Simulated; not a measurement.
# WSe2 (2H monolayer): converging the G0W0 gap

How do accuracy and time trade against each other in G0W0 on WSe2 (2H monolayer)?

Main program and level: unnamed code; G0W0 on PBE, plane waves, PAW.

### Step 1. The starting structure

The cell holds 3 atoms: 1 W and 2 Se. Cell: a = 3.285 Å, b = 3.285 Å, c = 29.900 Å, α = 90.0°, β = 90.0°, γ = 120.0°. Vacuum lies along c.

The structure was relaxed with PBE-D3(BJ). The runs that relaxed it are not among those shown. Spin-orbit coupling is left out unless a step names it. The default PAW set here is soft_1. Its files were made with PBE. The Coulomb interaction is cut off across the vacuum.

### Step 2. 224 empty bands, screening to 50 eV

Now the one-shot GW correction: screening in the RPA, then the self-energy of the levels asked for.

The input, input.yaml:

```yaml
crystal:
  lattice:
    - [3.2850216984, 0.0, 0.0]
    - [-1.6425108492, 2.8449122428, 0.0]
    - [0.0, 0.0, 29.9]
  atoms:
    - { symbol: W, position: [0.3333333333, 0.6666666667, 0.5] }
    - { symbol: Se, position: [0.6666666667, 0.3333333333, 0.5563468722] }
    - { symbol: Se, position: [0.6666666667, 0.3333333333, 0.4436531278] }
  periodic: [true, true, false]
kpoints:
  mp_grid: { grid: [9, 9, 1] }
hamiltonian:
  xc: pbe
  pseudopotentials: { kind: paw, paw: { folder: "./paw" } }
scf:
  occupations: { method: fixed }
gw:
  n_empty_bands: 224
  ecut_chi: 50
  qp_bands: [v2, c2]
  qp_kpoints: band_edges
  screening: { model: contour_deformation }
```

Run with:

```console
$ dft run input.yaml --threads 3 --pin off --max-ram 92160MiB --backend cuda --events-out ev --progress --plain --runs-dir out --devices 1 --max-vram 13GiB
```

Numbers of over 12 decimals in the logs are rounded to 6 here.

Output:

```text
GPUs: using 1 of 1 available (devices: 1).
Engine: dft, x86_64-unknown-linux-gnu
Pseudopotentials: kind: paw
Pseudopotential: W, paw, valence charge 14, recommended cutoff 420 eV (normal), <dir>
Pseudopotential: Se, paw, valence charge 16, recommended cutoff 420 eV (normal), <dir>
Functional definition: PBE
  parameter kappa = 0.804
  parameter beta = 0.066725
  exchange = pbe_x(kappa = kappa, mu = beta*pi^2/3)
  correlation = pbe_c(beta = beta)
device memory: the entry about to start is reckoned to put 1.7 GiB on a device that reports 45.5 GiB free (of which the cap on the GPU budget leaves the run 13.0 GiB)
GPU FFT provider: cuFFT
GPU libraries: cuBLAS 13.8.2, cuFFT 12.4.0, cuSOLVER 12.3.4
Crystal: 3 atoms, lattice volume = 279.433 Å³
Basis set: ecut = 420 eV, 5559 PW (Γ)
Bands: 28, of which v1, the nominal top of the filled ones, is band 23 counted from 1 (22 counted from 0)
Symmetry: 12 space group operations
Space group: P-6m2 (ITA 187), of the structure as read, at distance tolerance 6.5e-5 Å
k-points: 12 of 81 (time reversal used)
Non-local potential: W, projectors of the file, l = 0: 3, l = 1: 2, l = 2: 2, l = 3: 1
Non-local potential: Se, projectors of the file, l = 0: 2, l = 1: 2, l = 2: 3, l = 3: 1
PAW form: soft (Blöchl's): semilocal exchange-correlation on the pseudo side does not see the compensation charge
PAW one-centre angular grid: W, 590 points (default); XC on 64 Gauss nodes
PAW one-centre angular grid: Se, 590 points (default); XC on 64 Gauss nodes
Initial density: superposition of atomic densities (neutral atoms: chi_scale 0, normalization atom)
Initial wavefunctions: pseudopotential atomic-orbital guess
GPU buffer pool allocated for 115200 grid points (all kernels)
GPU transforms: local potential and band sums: pruned to the plane-wave sphere, on 24×24×200
Functional: x = pbe(κ = 0.804, μ = 0.219515), c = pbe(β = 0.066725)
iter 1 solved again at ethr=2.37e-3 eV; its pass at ethr=3.10e-3 eV (dr2=1.09e0 eV) is discarded
SCF iter   1: F=—  HF=-21326.066877 eV  |F-HF|=—  |Δ(HF+E_count)|=         —  Δρ=1.59e-2  dr2=1.09e0  ethr=2.37e-3  ⟨swp⟩=1.9  Hψ=2086  notcnv=0  defer=30
preconditioner: auto → Resta (q_TF=auto, 2.020 Å⁻¹)  ε∞=2.1  [insulator: Δε(μ)=1.597 eV  Ē_g=9.051 eV  n_scr=18 (ndim 8)  ℏωp=9.4 eV  f_vac=0.757  ε∞_Penn≈2.1  vacuum switching on, ρ_ref=5.9e-3 e/Å³]
SCF iter   2: F=—  HF=-21325.800420 eV  |F-HF|=—  |Δ(HF+E_count)|=   2.66e-1  Δρ=8.37e-3  dr2=1.71e-1  ethr=2.37e-3  ⟨swp⟩=3.1  Hψ=572  notcnv=0  defer=31
SCF iter   3: F=—  HF=-21325.802848 eV  |F-HF|=—  |Δ(HF+E_count)|=   2.43e-3  Δρ=5.24e-3  dr2=2.70e-1  ethr=3.71e-4  ⟨swp⟩=4.2  Hψ=750  notcnv=0  defer=35
SCF iter   4: F=—  HF=-21325.765542 eV  |F-HF|=—  |Δ(HF+E_count)|=   3.73e-2  Δρ=1.71e-3  dr2=8.69e-3  ethr=3.71e-4  ⟨swp⟩=3.2  Hψ=482  notcnv=0  defer=36
SCF iter   5: F=—  HF=-21325.765315 eV  |F-HF|=—  |Δ(HF+E_count)|=   2.27e-4  Δρ=3.47e-4  dr2=3.63e-4  ethr=1.89e-5  ⟨swp⟩=4.2  Hψ=764  notcnv=0  defer=36
SCF iter   6: F=—  HF=-21325.765395 eV  |F-HF|=—  |Δ(HF+E_count)|=   7.99e-5  Δρ=1.27e-4  dr2=3.34e-5  ethr=7.88e-7  ⟨swp⟩=3.3  Hψ=701  notcnv=0  defer=36
SCF iter   7: F=—  HF=-21325.765404 eV  |F-HF|=—  |Δ(HF+E_count)|=   8.68e-6  Δρ=2.09e-5  dr2=1.16e-6  ethr=7.27e-8  ⟨swp⟩=3.8  Hψ=706  notcnv=0  defer=35
SCF iter   8: F=—  HF=-21325.765404 eV  |F-HF|=—  |Δ(HF+E_count)|=   2.44e-8  Δρ=8.78e-6  dr2=2.18e-7  ethr=2.53e-9  ⟨swp⟩=3.2  Hψ=708  notcnv=0  defer=35
SCF iter   9: F=-21325.765404 eV  HF=-21325.765404 eV  |F-HF|=2.01e-9  |Δ(HF+E_count)|=   1.80e-9  Δρ=1.44e-6  dr2=6.24e-9  ethr=2.17e-10  ⟨swp⟩=17.4  Hψ=2035  notcnv=0
SCF 1 converged in 9 iterations: F = -21325.765404 eV  dr2 = 6.24e-9
  greatest PAW one-centre occupation: 1.000 electrons in one spin orbital (limit 2), on the Se atom at site 2 (counted from 0), in its partial waves of l = 2
device memory: the entry about to start is reckoned to put 1.8 GiB (of the 2.0 GiB reckoned in all, the device holds 0.1 GiB already) on a device that reports 45.0 GiB free (of which the cap on the GPU budget leaves the run 12.9 GiB)
NSCF: frozen V_eff on 12 k-points, pencils in batches of 32, up to order 112
the band table was solved once the SCF had ended and its energy, with any forces and stress, was formed, with the checks that follow a solve (2216 applications of the Hamiltonian). They found nothing against the state; the energy, forces and stress were not computed again (output.eigenvalues in the input reference)
device memory: the entry about to start is reckoned to put 5.2 GiB on a device that reports 45.8 GiB free (of which the cap on the GPU budget leaves the run 13.0 GiB)
NSCF: frozen V_eff on 12 k-points
G₀W₀ screening: q 1/12
[... further progress lines ...]
device memory: the entry about to start is reckoned to put 0.9 GiB on a device that reports 51.3 GiB free (of which the cap on the GPU budget leaves the run 13.0 GiB)
NSCF: frozen V_eff on 1 k-points
SCF converged after 9 iterations
Free energy (F): -21325.765404 eV
Harris-Foulkes:  -21325.765404 eV  (|F-HF|=2.01e-9)
Internal energy: -21325.765404 eV  (E = F + TS)
E sigma→0 (E₀):  -21325.765404 eV
Fermi energy:    -5.055875 eV
--- Per-component energies (eV) ---
  E_band       = -1655.634612
  E_kinetic    = 644.211147
  E_local      = -123780.006914  (includes V_loc(G=0)·N_el)
  E_nonlocal   = -733.822251
  E_hartree    = 61582.374667
  E_xc         = -438.533283
  E_vxc        = -413.024112  (∫ρ·V_xc dr)
  E_paw        = -12837.526415  (= ΣΔE_a)
  E_vpaw       = -537.730023  (= ΣTr[D̂ρ^β])
  E_aug_tail   = -0.000616  (compensation charges beyond the density's cutoff)
  E_ewald      = 54237.538260
  E_smearing   = -0.000000  (= −TS)
  E_closure    = 0.000000  (closes the sum)
  Σ components = -21325.765404   (vs F -21325.765404, Δ=0.00e0)
--- Band table (eV; the first three rows and the last of 12) ---
  k-point 0: bands = [... 19 lower, -7.3215, -6.2228, -6.2228, -5.4843, -2.0637, -2.0637, -1.9124, -1.9124, ... 1 higher]
  k-point 1: bands = [... 19 lower, -7.1741, -6.5255, -6.2386, -5.5372, -2.6020, -2.4144, -2.1411, -1.7614, ... 1 higher]
  k-point 2: bands = [... 19 lower, -7.1353, -6.7152, -6.6419, -5.8977, -3.1509, -2.5528, -2.3831, -1.2079, ... 1 higher]
  k-point 11: bands = [... 19 lower, -8.8011, -8.3904, -7.4617, -5.0559, -3.3812, -2.2804, -1.5280, -0.0528, ... 1 higher]
--- G₀W₀: contour deformation, 6 samples at zero and on the imaginary axis and 2 off it, 81 q-points, 224 empty bands' worth ---
  eigenvalues of the whole cell's RPA ε∞ on this k-mesh (on a slab, of 1 + 4πα/V) = 1.1810, 4.0290, 4.0290; static W/v taken at q = 0 is 0.461945
  bands read: the sum over 247 bands ends inside a degenerate multiplet in 1 slot, whose members it reads at an even weight; the widest, k=0: bands 247 to 248 (counted from 1) at 1/2 each
  gw.qp_kpoints: band_edges: 12 of 12 stored k-points solved, in 1 pass; an edge of the gap read off the rows below is read off those points alone
    ik  band        ε_KS         Σx   Σc(E_QP)       V_xc       Z   E_QP_lin       E_QP  E_QP is
     0    22     -6.2228   -19.9963     1.4848   -18.4899  0.7403    -6.2445    -6.2445  root
     0    23     -5.4843   -18.0595     1.0303   -16.9347  0.7359    -5.5790    -5.5788  root
     0    24     -2.0637   -13.8385    -3.5461   -18.1791  0.7386    -1.2479    -1.2691  root
     0    25     -2.0637   -13.8385    -3.5461   -18.1791  0.7386    -1.2479    -1.2691  root
     1    22     -6.2386   -18.5505     1.8218   -16.5412  0.7445    -6.4269    -6.4261  root
     1    23     -5.5372   -18.4003     1.0683   -17.2596  0.7348    -5.6097    -5.6095  root
     1    24     -2.6020   -12.8755    -3.3653   -16.9284  0.7396    -1.8986    -1.9145  root
     1    25     -2.4144   -13.6939    -3.5664   -18.0456  0.7460    -1.6104    -1.6292  root
     2    22     -6.6419   -17.5782     2.2260   -15.0255  0.7393    -6.9717    -6.9685  root
     2    23     -5.8977   -18.7860     1.2541   -17.4770  0.7297    -5.9526    -5.9525  root
     2    24     -3.1509   -12.6937    -3.3166   -16.6467  0.7440    -2.5030    -2.5146  root
     2    25     -2.5528   -14.4141    -3.4388   -18.5963  0.7308    -1.7899    -1.8093  root
     3    22     -6.3165   -18.2973     1.4620   -16.7286  0.7248    -6.4235    -6.4232  root
     3    23     -6.2207   -18.9718     1.9019   -16.9276  0.7387    -6.3634    -6.3629  root
     3    24     -2.9280   -13.5126    -3.6003   -17.7909  0.7351    -2.2356    -2.2500  root
     3    25     -2.7289   -15.3281    -3.6755   -19.7787  0.7275    -1.9336    -1.9538  root
     4    22     -6.1518   -17.7099     1.5116   -16.0116  0.7346    -6.3394    -6.3384  root
     4    23     -5.9563   -18.4115     1.8933   -16.3411  0.7460    -6.1342    -6.1334  root
     4    24     -2.6115   -16.3667    -4.0308   -21.2146  0.7193    -1.7700    -1.7944  root
     4    25     -2.3973   -14.5486    -4.0467   -19.3211  0.7196    -1.6499    -1.6714  root
     5    22     -6.1981   -18.1332     2.0065   -15.8756  0.7462    -6.4508    -6.4492  root
     5    23     -5.7273   -18.8829     1.1772   -17.6608  0.7315    -5.7722    -5.7721  root
     5    24     -3.1051   -12.6950    -3.2462   -16.5856  0.7448    -2.4487    -2.4608  root
     5    25     -2.6168   -13.7423    -3.6622   -18.1917  0.7486    -1.8115    -1.8296  root
[...]
10    22     -7.2466   -18.9334     2.5302   -16.1382  0.7206    -7.5141    -7.5116  root
    10    23     -5.3836   -18.3327     0.8596   -17.4344  0.7368    -5.4223    -5.4223  root
    10    24     -2.9790   -15.5232    -3.5026   -19.7720  0.7300    -2.2158    -2.2328  root
    10    25     -2.0605   -12.8423    -3.8622   -17.4313  0.7388    -1.3159    -1.3336  root
    11    22     -7.4617   -19.4271     2.6135   -16.5797  0.7114    -7.6977    -7.6956  root
    11    23     -5.0559   -18.3833     0.5681   -17.8074  0.7387    -5.0637    -5.0637  root
    11    24     -3.3812   -15.6656    -3.2962   -19.7198  0.7360    -2.6081    -2.6231  root
    11    25     -2.2804   -12.5539    -3.7884   -17.0473  0.7424    -1.5598    -1.5755  root
```

The job ended after 52 s (1 × NVIDIA H100 80GB HBM3 (shared by 6 runs) with 3 threads of AMD EPYC 7R13 (Zen 3), shared host; peak memory 1.5 GiB; 68 s of CPU time).

This step gave:

```yaml
bands_summed: 247
plane_waves_in_the_screening_matrix: 197
q_points_in_the_mesh: 81
g0w0_gap_on_the_mesh: 2.380 eV
k_of_the_valence_top: 0.3333, 0.3333, 0
k_of_the_conduction_bottom: 0.1111, 0.2222, 0
starting_gap_on_the_mesh: 1.675 eV
z_at_the_valence_top: 0.7387
z_at_the_conduction_bottom: 0.7443
least_direct_g0w0_gap_on_the_computed_points: 2.441 eV
```

The gap on the mesh goes from 1.67 eV to 2.38 eV, a correction of +0.71 eV, though a band edge has moved to another state.

### Step 3. 541 empty bands, screening to 90 eV

Another rung: the empty bands reach about as high as the screening cutoff, so the two stay in balance.

input.yaml: that of step 2 with these lines changed.

```diff
@@ -17,5 +17,6 @@
   occupations: { method: fixed }
+  convergence: { dr2_threshold: 1.0e-10 }
 gw:
-  n_empty_bands: 224
-  ecut_chi: 50
+  n_empty_bands: 541
+  ecut_chi: 90.0
   qp_bands: [v2, c2]
```

Output:

```text
GPUs: using 1 of 1 available (devices: 1).
[...]
GPU FFT provider: cuFFT
GPU libraries: cuBLAS 13.8.2, cuFFT 12.4.0, cuSOLVER 12.3.4
Crystal: 3 atoms, lattice volume = 279.433 Å³
Basis set: ecut = 420 eV, 5559 PW (Γ)
Bands: 28, of which v1, the nominal top of the filled ones, is band 23 counted from 1 (22 counted from 0)
[... 1 set-up line as in the run before ...]
[...]
k-points: 12 of 81 (time reversal used)
[...]
GPU buffer pool allocated for 115200 grid points (all kernels)
[...]
SCF iter  11: F=-21325.765404 eV  HF=-21325.765404 eV  |F-HF|=7.64e-11  |Δ(HF+E_count)|=  1.78e-10  Δρ=7.36e-8  dr2=1.81e-11  ethr=1.00e-12  ⟨swp⟩=17.6  Hψ=2024  notcnv=0
SCF 1 converged in 11 iterations: F = -21325.765404 eV  dr2 = 1.81e-11
[...]
NSCF: frozen V_eff on 12 k-points, pencils in batches of 32, up to order 112
[...]
NSCF: frozen V_eff on 12 k-points
G₀W₀ screening: q 1/12
[... further progress lines ...]
[...]
SCF converged after 11 iterations
Free energy (F): -21325.765404 eV
[...]
Internal energy: -21325.765404 eV  (E = F + TS)
E sigma→0 (E₀):  -21325.765404 eV
Fermi energy:    -5.055809 eV
[...]
--- Band table (eV; the first three rows and the last of 12) ---
  k-point 0: bands = [... 19 lower, -7.3215, -6.2228, -6.2228, -5.4842, -2.0636, -2.0636, -1.9124, -1.9124, ... 1 higher]
  k-point 1: bands = [... 19 lower, -7.1741, -6.5254, -6.2385, -5.5371, -2.6020, -2.4144, -2.1410, -1.7613, ... 1 higher]
  k-point 2: bands = [... 19 lower, -7.1352, -6.7151, -6.6418, -5.8976, -3.1509, -2.5527, -2.3831, -1.2078, ... 1 higher]
  k-point 11: bands = [... 19 lower, -8.8011, -8.3903, -7.4617, -5.0558, -3.3811, -2.2803, -1.5280, -0.0527, ... 1 higher]
[...]
0    22     -6.2228   -19.9963     1.1656   -18.4899  0.7357    -6.5664    -6.5636  root
     0    23     -5.4842   -18.0595     0.7761   -16.9347  0.7310    -5.8358    -5.8330  root
     0    24     -2.0636   -13.8385    -3.8422   -18.1791  0.7338    -1.5576    -1.5652  root
     0    25     -2.0636   -13.8385    -3.8422   -18.1791  0.7338    -1.5576    -1.5652  root
     1    22     -6.2385   -18.5505     1.5188   -16.5412  0.7405    -6.7354    -6.7289  root
     1    23     -5.5371   -18.4003     0.8072   -17.2596  0.7299    -5.8733    -5.8707  root
     1    24     -2.6020   -12.8755    -3.6359   -16.9284  0.7347    -2.1798    -2.1850  root
     1    25     -2.4144   -13.6939    -3.8379   -18.0456  0.7416    -1.8934    -1.9007  root
[...]
11    22     -7.4617   -19.4271     2.3265   -16.5797  0.7089    -7.9942    -7.9826  root
    11    23     -5.0558   -18.3833     0.2950   -17.8074  0.7340    -5.3382    -5.3368  root
    11    24     -3.3811   -15.6656    -3.5816   -19.7198  0.7297    -2.9032    -2.9085  root
    11    25     -2.2803   -12.5540    -4.0104   -17.0473  0.7387    -1.7906    -1.7974  root
```

It took 85 s on 1 × NVIDIA H100 80GB HBM3 (shared by 6 runs) with 3 threads; peak memory 2.5 GiB; 1.9 min of CPU time.

Numbers from this step:

- bands summed: 564
- plane waves in the screening matrix: 581
- q-points in the mesh: 81
- G0W0 gap on the mesh: 2.409 eV
- k of the valence top: 0.3333, 0.3333, 0
- k of the conduction bottom: 0.1111, 0.2222, 0
- starting gap on the mesh: 1.675 eV
- Z at the valence top: 0.7340
- Z at the conduction bottom: 0.7396
- least direct G0W0 gap on the computed points: 2.428 eV

Against the run with 9×9×1 mesh, 224 empty bands, screening to 50 eV, the gap moves by +0.03 eV.

### Step 4. Convergence and cost

Times are wall times on 1 × NVIDIA H100 80GB HBM3 (shared by 6 runs) with 3 threads of AMD EPYC 7R13 (Zen 3), shared host, good to a factor of about two.

| mesh | files | frequency | bands summed | cutoff (eV) | start (eV) | G0W0 (eV) | time | host memory (GiB) |
| --- | --- | --- | --- | --- | --- | --- | --- | --- |
| 9×9×1 | default PAW | contour deformation | 247 | 50 | 1.675 | 2.380 | 52 s | 1.5 |
| 9×9×1 | default PAW | contour deformation | 564 | 90 | 1.675 | 2.409 | 85 s | 2.5 |

How the two edges are built up, in eV (the quasiparticle level is the starting level plus Σx plus Σc less Vxc):

| run | edge | start | Σx | Σc | Vxc | Z | QP |
| --- | --- | --- | --- | --- | --- | --- | --- |
| 247 bands | valence top | -5.06 | -18.38 | 0.57 | -17.81 | 0.74 | -5.06 |
| 247 bands | conduction bottom | -3.33 | -13.13 | -3.24 | -17.02 | 0.74 | -2.68 |
| 564 bands | valence top | -5.06 | -18.38 | 0.29 | -17.81 | 0.73 | -5.34 |
| 564 bands | conduction bottom | -3.33 | -13.13 | -3.49 | -17.02 | 0.74 | -2.93 |

 Where G0W0 reorders the edges (247 bands and 564 bands), the two states listed lie further apart at the start than the starting gap.

### Step 5. Outcome

| Property | Result |
| --- | --- |
| 247 bands, 50 eV | 2.380 eV |
| 564 bands, 90 eV | 2.409 eV |
| mesh and start | 9×9×1, PBE |

In words: From 247 to 564 bands the gap moves by +0.03 eV. Σc changes by −0.27 eV at the valence top and −0.24 eV at the conduction bottom, so the levels themselves move more than the gap between them. The states at the edges change along the series or lie close to crossing, so no limit is drawn from it. The mesh in the plane is coarse for a sheet; gap and any exciton binding can still move on denser ones. The many-body steps are scalar-relativistic: spin-orbit coupling is not in them.

[Paths, hosts, dates, memory and timing lines, banners, echoed tables and standing remarks are left out of the program output.]

[Logs are printed without paths, hosts, clocks, repeated set-up lines and the standing remarks that a program may print on its own settings, such as how far it seeks lower states.]

[Runs of the session that timed out or met a known fault of the program may be left out.]

[Cells called generated may have been cut or substituted from an entry of the Crystallography Open Database or the Materials Project.]

[Hosts, paths, dates, database ids (printed as entryN), source tags and the programs' standing remarks are cut or masked in the printed files.]
